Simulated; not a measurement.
Related calculations, starting from WO2 (2H monolayer).

The cell holds 3 atoms: 1 W and 2 O. Its edges and angles: a = 2.808 Å, b = 2.808 Å, c = 28.100 Å, α = 90.0°, β = 90.0°, γ = 120.0°. Vacuum lies along c.

```xyz
3
Lattice="2.8080 0.0000 0.0000 -1.4040 2.4318 0.0000 0.0000 0.0000 28.1000" Properties=species:S:1:pos:R:3
W     0.0000    1.6212   14.0500
O     1.4040    0.8106   15.2777
O     1.4040    0.8106   12.8223
```

The structure was relaxed with PBEsol. The runs that relaxed it are not among those shown. Spin-orbit coupling is left out unless a run names it.

G0W0 on PBEsol, 6×6×1 mesh, PAW set soft_1 files, bands and screening cutoff raised together. Program: an electronic-structure code.

```
              run  1000 / bands  G0W0 gap (eV)
696 bands, 135 eV         1.437          2.559
 185 bands, 54 eV         5.405          2.562
  74 bands, 27 eV         13.51          2.751
```

Fit the values against 1000 / bands by a straight line and predict the withheld run, 385 bands, 90 eV (1000 / bands = 2.597). How good is the prediction?

Least squares: the means are x = 6.785 and y = 2.624 eV; Σ(x − x̄)(y − ȳ) = 1.286 and Σ(x − x̄)² = 75.78, so the slope is 0.01697.

G0W0: 2.509 +0.01697 x eV, with an r.m.s. residual of 0.028 eV. It predicts 2.553 eV; the run gave 2.537 eV, a miss of −0.016 eV, 7 % of the range of the series.

With all rows in place the slope between neighbours lies between -0.01886 and +0.02335, so the series is no line and its intercept is not to be trusted.

Limits: not at the basis limit; coarse mesh for a sheet; no spin-orbit coupling.

[Paths, hosts, dates, memory and timing lines, banners, echoed tables and standing remarks are left out of the program output.]

Measured cost of this study's runs, whether or not they are used above (G0W0, PBEsol, WO2, 3 atoms, k-mesh 6×6×1, cutoff 420 eV, contour deformation), all on 4 threads of Arm Neoverse N1, shared host:

| empty bands | screening cutoff | wall time |
| --- | --- | --- |
| 372 | 90 eV | 3.5 min |
| 172 | 54 eV | 54 s |
| 61 | 27 eV | 16 s |
| 683 | 135 eV | 14 min |

[Logs are printed without paths, hosts, clocks, repeated set-up lines and the standing remarks that a program may print on its own settings, such as how far it seeks lower states.]

[Runs of the session that timed out or met a known fault of the program may be left out.]

[Cells called generated may have been cut or substituted from an entry of the Crystallography Open Database or the Materials Project.]

[Hosts, paths, dates, database ids (printed as entryN), source tags and the programs' standing remarks are cut or masked in the printed files.]
